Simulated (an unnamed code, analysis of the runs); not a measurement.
# From contact to tunnelling in a linear Ga chain, part 3 of 5

Wanted: the passage from contact to tunnelling in a linear Ga chain.

unnamed code; DFT PBE, plane waves, PAW; relaxation of a chain's period (the session's first sound run).

So far, conductance of the junction (G₀): step 4 (transmission between the leads, stretch of the bond -0.2 Å …) 1.97.

## Step 5: The open system, stretch of the bond 0.3 Å, k-mesh 1×1×4

Level of this step: DFT PBE, plane waves, PAW; transmission of a junction in a chain (unnamed code).

The bond is now opened by 0.3 Å, the other bonds kept.

The cell differs from the one that the last finished run ended in (c 29.551 → 30.051 Å).

Input file input.yaml:

```yaml
crystal:
  lattice:
    - [7.5, 0.0, 0.0]
    - [0.0, 7.5, 0.0]
    - [0.0, 0.0, 30.0505527658]
  atoms:
    - { symbol: Ga, position: [0.5, 0.5, 0.0] }
    - { symbol: Ga, position: [0.5, 0.5, 0.07615514] }
    - { symbol: Ga, position: [0.5, 0.5, 0.15231028] }
    - { symbol: Ga, position: [0.5, 0.5, 0.228465421] }
    - { symbol: Ga, position: [0.5, 0.5, 0.304620561] }
    - { symbol: Ga, position: [0.5, 0.5, 0.380775701] }
    - { symbol: Ga, position: [0.5, 0.5, 0.466914019] }
    - { symbol: Ga, position: [0.5, 0.5, 0.543069159] }
    - { symbol: Ga, position: [0.5, 0.5, 0.619224299] }
    - { symbol: Ga, position: [0.5, 0.5, 0.695379439] }
    - { symbol: Ga, position: [0.5, 0.5, 0.771534579] }
    - { symbol: Ga, position: [0.5, 0.5, 0.84768972] }
    - { symbol: Ga, position: [0.5, 0.5, 0.92384486] }
kpoints:
  mp_grid: { grid: [1, 1, 4] }
scf:
  occupations: { method: fermi_dirac, width: 0.05 }
hamiltonian:
  xc: pbe
output:
  transmission:
    e_range: [-2, 2]
    de: 0.035
    kmesh: [1, 1]
    reduced_basis: true
    leads: [[12, 0]]
  dos: { projected: true, e_range: [-4, 3] }
  write_potential: true
  write_density: true
  volumetric_format: npy
```

Run with:

```
$ dft run input.yaml --threads 4 --pin off --max-ram 8192MiB --backend cpu --events-out ev --progress --plain --runs-dir out
```

Numbers of over 12 decimals in the logs are rounded to 6 here.

Log:

```text
[...]
Crystal: 13 atoms, lattice volume = 1690.344 Å³
Basis set: ecut = 420 eV, 33085 PW (Γ)
Bands: 102, of which v1, the nominal top of the filled ones, is band 85 counted from 1 (84 counted from 0)
Symmetry: 16 space group operations
[...]
k-points: 3 of 4
[...]
SCF iter   1: F=—  HF=-49161.461655 eV  |F-HF|=—  |Δ(HF+E_count)|=         —  Δρ=2.49e-3  dr2=5.55e-1  ethr=1.77e-3  ⟨swp⟩=5.7  Hψ=1032  notcnv=0
[...]
SCF iter   9: F=-49161.452593 eV  HF=-49161.452593 eV  |F-HF|=3.78e-8  |Δ(HF+E_count)|=   5.37e-8  Δρ=1.34e-6  dr2=9.10e-8  ethr=5.92e-11  ⟨swp⟩=9.3  Hψ=1080  notcnv=0
SCF 1 converged in 9 iterations: F = -49161.452593 eV  dr2 = 9.10e-8
[...]
transmission: 38 of 228 steps passed
transmission: 76 of 228 steps passed
[...]
transmission: 228 of 228 steps passed
[...]
SCF converged after 9 iterations
Free energy (F): -49161.452593 eV
[...]
Internal energy: -49161.314901 eV  (E = F + TS)
E sigma→0 (E₀):  -49161.383747 eV
Entropy (-TS):   -0.137692 eV (-10.592 meV/atom)
Fermi energy:    -2.088969 eV
[...]
--- Band table (eV) ---
  k-point 0: bands = [... 81 lower, -2.3955, -2.3527, -2.3527, -1.8572, -1.8572, -1.7927, -1.7927, -1.5947, ... 13 higher]
  k-point 1: bands = [... 81 lower, -2.4555, -2.2693, -2.2693, -1.9966, -1.9966, -1.9044, -1.6328, -1.6328, ... 13 higher]
  k-point 2: bands = [... 81 lower, -2.4973, -2.1618, -2.1618, -2.1262, -2.1262, -2.0945, -1.4622, -1.4622, ... 13 higher]
--- Transmission ---
  basis      : 497 plane waves across, 38 finite elements along
  points     : 1, standing for a mesh of 1 x 1
[...]
filled         : 17.5 meV under the level at which it is neutral
    channels       : 2.000000e0 a spin
[...]
junction   : crystal 0 to crystal 0, -1.84 to 25.92 Å
    transmission   : 1.913609e0 a spin
[...]
conductance    : 2.6321e14 S/m² at 300 K (2.6318e14 on every other energy)
[...]
resistance     : 1.6975e-4 Ω µm² beyond half of each lead's own
```

It took 23 s on 4 threads of Intel Xeon 6975P-C (Granite Rapids), shared host; peak memory 2.9 GiB.

Numbers from this step:

| Quantity | Value |
| --- | --- |
| energy at zero smearing | -49161.3837 eV |
| transmission at the energy nearest the Fermi level, one spin | 1.914 |
| step of the lead's Hamiltonian | 7 meV |
| conductance of the lead as this run defines it | 2.000 G₀ |
| conductance of the junction | 1.911 G₀ |

The transmission, one spin by energy, zero at the Fermi level:

```
energy (eV)  transmission, one spin
      -2.00                   0.982
      -1.90                   0.986
      -1.79                   0.991
      -1.69                   0.996
      -1.58                   1.000
      -1.48                       0
      -1.37                       0
      -1.23                       0
      -1.12                       0
      -1.02                       0
      -0.92                       0
      -0.81                       0
      -0.70                       0
      -0.60                       0
      -0.49                       0
      -0.39                    1.47
      -0.28                    1.75
      -0.18                    1.88
      -0.07                    1.92
      -0.01                    1.91
       0.07                    1.90
       0.17                    1.87
       0.28                    2.17
       0.38                    2.41
       0.48                    2.51
       0.59                    2.57
       0.69                    2.61
       0.80                    2.63
       0.91                    2.66
       1.01                    2.68
       1.11                    2.69
       1.22                    2.71
       1.36                    2.72
       1.47                    2.73
       1.57                    2.74
       1.68                    2.75
       1.78                    2.76
       1.89                    2.77
       1.99                    2.78
```

Projected DOS an atom over height of the atomic layer and energy from the Fermi level. Layers: Ga Ga Ga Ga Ga Ga Ga Ga Ga Ga Ga Ga Ga (hydrogen named only where alone); broadened by a Gaussian of 0.15 eV, since few k-points sample the long cell.

Ten even steps from '_' (0.01 states/eV) to '@' (1.82 states/eV), each cell a mean:
```
++::++::====::++::++::++::
----==::====::==----==--==
--====::====::====--++::++
--++--==++++==--++----==--
==**==++****++==**====++==
##++++##%%%%##++++##**++**
##**##@@%%%%@@##**########
@@@@@@@@####@@@@@@@@@@%%@@
====----::::----==========
__________________________
__________________________
__________________________
..........................
__................________
______________________..__
..________________........
________....________......
__________________________
__..____________..________
......__....__........__..
________....______________
__________________________
```
Columns: height of the atomic layer (Å) from 2.29 to 30.1 (not evenly spaced); rows upwards: energy from the Fermi level (eV) from -3.98 to 1.47.

The conductance is 1.91 G₀, with 2 channels a spin open in the lead. The conductance is 0.97 times that of the last run that gave one. The lead's Hamiltonian steps by 7.0 meV, which the program lets pass, though it counts in the error estimate.

## Step 6: Landauer integrals

This step: Landauer integrals over the computed T(E), interpolated linearly between its energies (analysis of the runs above).

Conductance and thermopower are moments of T(E) over the thermal window; sliding the window along E stands for a gate that leaves T(E) rigid.

This step gave:

```
conductance at 300 K, interpolated from T(E) : 1.911 G₀
thermopower at 300 K                         : 0.4203 μV/K
Lorenz number over L0                        : 0.9961
```

T(E) held rigid; rough near sharp steps of T(E). Conductance at 300 K against shift of the leads' level:

shift of the leads' level (eV), log10 conductance at 300 K (G₀) and a bar from the least value:
```
    -1.65        0.0 #######################
    -1.55        0.0 #######################
    -1.45       -0.8 ############
    -1.40       -1.5 
    -0.55       -1.1 #######
    -0.45        0.0 #######################
    -0.35        0.2 ##########################
    -0.30        0.2 ###########################
    -0.20        0.3 ###########################
    -0.10        0.3 ############################
     0.00        0.3 ############################
     0.05        0.3 ############################
     0.15        0.3 ############################
     0.25        0.3 ############################
     0.35        0.4 #############################
     0.40        0.4 #############################
     0.50        0.4 #############################
     0.60        0.4 ##############################
     0.70        0.4 ##############################
     0.75        0.4 ##############################
     0.85        0.4 ##############################
     0.95        0.4 ##############################
     1.05        0.4 ##############################
     1.10        0.4 ##############################
     1.20        0.4 ##############################
     1.30        0.4 ##############################
     1.40        0.4 ##############################
     1.45        0.4 ##############################
     1.55        0.4 ##############################
     1.65        0.4 ##############################
```

T(E) held rigid; rough near sharp steps of T(E). Thermopower at 300 K against shift of the leads' level:

```
shift of the leads' level (eV)  thermopower at 300 K (μV/K)
                         -1.65                         1.19
                         -1.55                         31.2
                         -1.40                          384
                         -0.55                         -323
                         -0.40                        -28.2
                         -0.30                        -9.83
                         -0.15                        -2.02
                         -0.05                      -0.0626
                          0.05                        0.655
                          0.20                        -6.40
                          0.30                        -9.30
                          0.45                        -2.71
                          0.55                        -1.53
                          0.70                       -0.886
                          0.80                       -0.684
                          0.90                       -0.553
                          1.05                       -0.428
                          1.15                       -0.373
                          1.30                       -0.316
                          1.40                       -0.287
                          1.55                       -0.250
                          1.65                       -0.227
```

The two levels move by half the bias each and T(E) is held rigid. The current from the zero-bias T(E) by bias:

```
bias (V)  current from the zero-bias T(E) (μA)
   0.000                                     0
   0.100                                  14.8
   0.200                                  29.6
   0.300                                  44.2
   0.400                                  58.9
   0.500                                  73.7
   0.600                                  88.8
   0.700                                   104
   0.800                                   119
   0.900                                   133
   1.000                                   146
   1.100                                   156
   1.200                                   166
   1.300                                   176
   1.400                                   186
   1.500                                   197
   1.600                                   207
   1.700                                   217
   1.800                                   227
   1.900                                   237
   2.000                                   248
```

By hand, Mott's formula: S = −(π²k²T/3e) d ln T/dE, and π²k²T/3e = 7.33 μV/K × eV at 300 K. The computed T is 1.92 at -0.075 eV and 1.90 at +0.065 eV, so d ln T/dE ≈ -0.0626 per eV and S ≈ 0.459 μV/K, against 0.420 from the integrals.

The thermopower is 0.420 μV/K. The Lorenz ratio is 1.00, where the Wiedemann-Franz law gives 1. Moving the level by up to 0.1 eV either way gives -0.83 to 0.65 μV/K.

## Step 7: Transmission between the leads, stretch of the bond 0.7 Å, k-mesh 1×1×4

This step: DFT PBE, plane waves, PAW; transmission of a junction in a chain (unnamed code).

The bond is now opened by 0.7 Å, the other bonds kept.

The cell differs from the one that the last finished run ended in (c 30.051 → 30.451 Å).

input.yaml, the sections that differ from step 5:

```yaml
crystal:
  lattice:
    - [7.5, 0.0, 0.0]
    - [0.0, 7.5, 0.0]
    - [0.0, 0.0, 30.4505527658]
  atoms:
    - { symbol: Ga, position: [0.5, 0.5, 0.0] }
    - { symbol: Ga, position: [0.5, 0.5, 0.075154762] }
    - { symbol: Ga, position: [0.5, 0.5, 0.150309525] }
    - { symbol: Ga, position: [0.5, 0.5, 0.225464287] }
    - { symbol: Ga, position: [0.5, 0.5, 0.30061905] }
    - { symbol: Ga, position: [0.5, 0.5, 0.375773812] }
    - { symbol: Ga, position: [0.5, 0.5, 0.473916663] }
    - { symbol: Ga, position: [0.5, 0.5, 0.549071425] }
    - { symbol: Ga, position: [0.5, 0.5, 0.624226188] }
    - { symbol: Ga, position: [0.5, 0.5, 0.69938095] }
    - { symbol: Ga, position: [0.5, 0.5, 0.774535713] }
    - { symbol: Ga, position: [0.5, 0.5, 0.849690475] }
    - { symbol: Ga, position: [0.5, 0.5, 0.924845238] }
# kpoints, scf, hamiltonian, output: as in step 5
```

Log:

```text
[...]
Crystal: 13 atoms, lattice volume = 1712.844 Å³
Basis set: ecut = 420 eV, 33565 PW (Γ)
Bands: 102, of which v1, the nominal top of the filled ones, is band 85 counted from 1 (84 counted from 0)
Symmetry: 16 space group operations
[...]
k-points: 3 of 4
[...]
basis      : 497 plane waves across, 38 finite elements along
  points     : 1, standing for a mesh of 1 x 1
[...]
filled         : 61.9 meV under the level at which it is neutral
    channels       : 2.000000e0 a spin
[...]
junction   : crystal 0 to crystal 0, -1.84 to 26.32 Å
    transmission   : 1.480003e0 a spin
[...]
conductance    : 2.0102e14 S/m² at 300 K (2.0083e14 on every other energy)
[...]
resistance     : 1.3448e-3 Ω µm² beyond half of each lead's own
[key lines of the parts left out:]
SCF converged after 11 iterations
Free energy (F): -49161.048630 eV
Fermi energy:    -2.081257 eV
```

The job ended after 23 s (4 threads; peak memory 2.9 GiB).

The conductance is 1.46 G₀, with 2 channels a spin open in the lead. The conductance is 0.76 times that of the last run that gave one. The lead's Hamiltonian steps by 23.1 meV, which the program lets pass, though it counts in the error estimate.

## Step 8: Transmission between the leads, stretch of the bond 1.2 Å, k-mesh 1×1×4

The bond is now opened by 1.2 Å, the other bonds kept.

The cell differs from the one that the last finished run ended in (c 30.451 → 30.951 Å).

input.yaml, the sections that differ from step 7:

```yaml
crystal:
  lattice:
    - [7.5, 0.0, 0.0]
    - [0.0, 7.5, 0.0]
    - [0.0, 0.0, 30.9505527658]
  atoms:
    - { symbol: Ga, position: [0.5, 0.5, 0.0] }
    - { symbol: Ga, position: [0.5, 0.5, 0.073940652] }
    - { symbol: Ga, position: [0.5, 0.5, 0.147881304] }
    - { symbol: Ga, position: [0.5, 0.5, 0.221821957] }
    - { symbol: Ga, position: [0.5, 0.5, 0.295762609] }
    - { symbol: Ga, position: [0.5, 0.5, 0.369703261] }
    - { symbol: Ga, position: [0.5, 0.5, 0.482415434] }
    - { symbol: Ga, position: [0.5, 0.5, 0.556356087] }
    - { symbol: Ga, position: [0.5, 0.5, 0.630296739] }
    - { symbol: Ga, position: [0.5, 0.5, 0.704237391] }
    - { symbol: Ga, position: [0.5, 0.5, 0.778178043] }
    - { symbol: Ga, position: [0.5, 0.5, 0.852118696] }
    - { symbol: Ga, position: [0.5, 0.5, 0.926059348] }
# kpoints, scf, hamiltonian, output: as in step 7
```

Log:

```text
[...]
Crystal: 13 atoms, lattice volume = 1740.969 Å³
Basis set: ecut = 420 eV, 34087 PW (Γ)
Bands: 102, of which v1, the nominal top of the filled ones, is band 85 counted from 1 (84 counted from 0)
Symmetry: 16 space group operations
[...]
k-points: 3 of 4
[...]
points     : 1, standing for a mesh of 1 x 1
[...]
filled         : 76.5 meV under the level at which it is neutral
    channels       : 2.000000e0 a spin
[...]
junction   : crystal 0 to crystal 0, -1.84 to 26.82 Å
    transmission   : 5.582950e-1 a spin
[...]
conductance    : 7.4154e13 S/m² at 300 K (7.3976e13 on every other energy)
[...]
resistance     : 9.8557e-3 Ω µm² beyond half of each lead's own
[key lines of the parts left out:]
SCF converged after 11 iterations
Free energy (F): -49160.940466 eV
Fermi energy:    -2.092379 eV
```

Run time: 23 s. Hardware: 4 threads; peak memory 2.9 GiB.

The conductance is 0.538 G₀, with 2 channels a spin open in the lead. The conductance is 0.37 times that of the last run that gave one. The lead's Hamiltonian steps by 29.6 meV, which the program calls too much for a lead. The largest term of the program's error estimate is 8 %.

## Step 9: Transmission between the leads, stretch of the bond 1.8 Å, k-mesh 1×1×4

The bond is now opened by 1.8 Å, the other bonds kept.

The cell differs from the one that the last finished run ended in (c 30.951 → 31.551 Å).

Input file input.yaml:

```yaml
crystal:
  lattice:
    - [7.5, 0.0, 0.0]
    - [0.0, 7.5, 0.0]
    - [0.0, 0.0, 31.5505527658]
  atoms:
    - { symbol: Ga, position: [0.5, 0.5, 0.0] }
    - { symbol: Ga, position: [0.5, 0.5, 0.072534516] }
    - { symbol: Ga, position: [0.5, 0.5, 0.145069031] }
    - { symbol: Ga, position: [0.5, 0.5, 0.217603547] }
    - { symbol: Ga, position: [0.5, 0.5, 0.290138062] }
    - { symbol: Ga, position: [0.5, 0.5, 0.362672578] }
    - { symbol: Ga, position: [0.5, 0.5, 0.492258391] }
    - { symbol: Ga, position: [0.5, 0.5, 0.564792907] }
    - { symbol: Ga, position: [0.5, 0.5, 0.637327422] }
    - { symbol: Ga, position: [0.5, 0.5, 0.709861938] }
    - { symbol: Ga, position: [0.5, 0.5, 0.782396453] }
    - { symbol: Ga, position: [0.5, 0.5, 0.854930969] }
    - { symbol: Ga, position: [0.5, 0.5, 0.927465484] }
kpoints:
  mp_grid: { grid: [1, 1, 4] }
scf:
  occupations: { method: fermi_dirac, width: 0.05 }
hamiltonian:
  xc: pbe
output:
  transmission:
    e_range: [-2, 2]
    de: 0.035
    kmesh: [1, 1]
    reduced_basis: true
    leads: [[12, 0]]
  dos: { projected: true, e_range: [-4, 3] }
  write_potential: true
  write_density: true
  volumetric_format: npy
  elf: true
```

Log:

```text
[...]
Crystal: 13 atoms, lattice volume = 1774.719 Å³
Basis set: ecut = 420 eV, 34665 PW (Γ)
Bands: 102, of which v1, the nominal top of the filled ones, is band 85 counted from 1 (84 counted from 0)
Symmetry: 16 space group operations
[...]
k-points: 3 of 4
[...]
points     : 1, standing for a mesh of 1 x 1
[...]
filled         : 73.5 meV under the level at which it is neutral
    channels       : 2.000000e0 a spin
[...]
junction   : crystal 0 to crystal 0, -1.84 to 27.42 Å
    transmission   : 1.234173e-1 a spin
[...]
conductance    : 1.6296e13 S/m² at 300 K (1.6250e13 on every other energy)
[...]
resistance     : 5.7734e-2 Ω µm² beyond half of each lead's own
[key lines of the parts left out:]
SCF converged after 13 iterations
Free energy (F): -49160.944346 eV
Fermi energy:    -2.132943 eV
```

Run time: 24 s. Hardware: 4 threads; peak memory 3 GiB.

The transmission, one spin by energy, zero at the Fermi level:

```
energy (eV)  transmission, one spin
      -2.00                  0.0649
      -1.90                  0.0641
      -1.79                  0.0619
      -1.69                  0.0571
      -1.58                  0.0479
      -1.48                  0.0299
      -1.37                       0
      -1.23                       0
      -1.12                       0
      -1.02                       0
      -0.92                       0
      -0.81                       0
      -0.70                       0
      -0.60                       0
      -0.49                       0
      -0.39                 0.00272
      -0.28                 0.00987
      -0.18                  0.0363
      -0.07                  0.0956
      -0.01                   0.123
       0.03                   0.126
       0.07                   0.123
       0.17                  0.0999
       0.28                  0.0823
       0.38                  0.0927
       0.48                   0.113
       0.59                   0.134
       0.69                   0.155
       0.80                   0.177
       0.91                   0.198
       1.01                   0.219
       1.11                   0.240
       1.22                   0.260
       1.36                   0.290
       1.47                   0.313
       1.57                   0.338
       1.68                   0.364
       1.78                   0.391
       1.89                   0.420
       1.99                   0.450
```

The conductance is 0.118 G₀, with 2 channels a spin open in the lead. The conductance is 0.22 times that of the last run that gave one. The lead's Hamiltonian steps by 32.4 meV, which the program calls too much for a lead. The largest term of the program's error estimate is 12 %.

(Continued in part 4 of 5.)

[Logs are printed without paths, hosts, clocks, repeated set-up lines and the standing remarks that a program may print on its own settings, such as how far it seeks lower states.]

[Hosts, paths, dates, database ids (printed as entryN), source tags and the programs' standing remarks are cut or masked in the printed files.]
